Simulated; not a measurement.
# A thicker film of MgF2 (110) from three thinner ones

In a field along its normal an insulating film takes a dipole p. Written as a length, p/(ε₀AE), it should grow by 1 − 1/ε for each ångström added.

How it was computed: unnamed code, plane waves with PAW datasets (the program's set soft_2), PBEsol; rutile films relaxed at a bulk in-plane lattice constant near the measured one, then held in weak fields of both signs with a dipole correction (A is the cell's area, E the outer field).

```
    run  distance between the outer atoms (Å)  p/(ε₀AE) (Å)
2 units                                 6.118         3.631
3 units                                 9.134         5.269
4 units                                12.537         6.946
5 units                                15.762             ?
```

Q: Estimate the withheld value from the rows shown.

A least-squares line through the 3 rows shown has slope 0.5159 and intercept 0.5032; no row lies more than 0.054 Å off it. That slope means ε = 1/(1 − 0.5159) = 2.07. At 15.762 it gives 0.5159 × 15.762 + 0.5032 = 8.635 Å, beyond the rows fitted. Rounding and scatter of the rows alone allow about ±0.108 Å there.

The run itself gives 8.606 Å: a miss of −0.029 Å, or 0.3 % of the value. The length is met to within 1 %, though ε is more sensitive than the length: the two thickest films give ε = 2.06.

**Limits.** This is the electronic response alone. A unit is one step of the cut along the normal (a plane, a pair of planes or a cell), and the layers relax along it, away from their bulk spacing where the functional's lattice constant differs from the one held.

Measured cost of this study's runs, whether or not they are used above (PBEsol, MgF2, k-mesh 8×4×1, cutoff 420 eV), all on 4 threads of Arm Neoverse V1, shared host:

| run | atoms | runs | wall time |
| --- | --- | --- | --- |
| relaxation of atoms | 12 | 3 | 36 to 46 s each |
| SCF | 12 | 3 | 13 to 14 s each |
| relaxation of atoms | 18 | 1 | 88 s |
| SCF | 18 | 3 | 26 to 28 s each |
| relaxation of atoms | 24 | 3 | 2.1 to 2.9 min each |
| SCF | 24 | 3 | 46 to 50 s each |
| relaxation of atoms | 30 | 1 | 4.4 min |
| SCF and DOS | 30 | 1 | 72 s |
| SCF | 30 | 2 | 78 to 80 s each |

[Logs are printed without paths, hosts, clocks, repeated set-up lines and the standing remarks that a program may print on its own settings, such as how far it seeks lower states.]
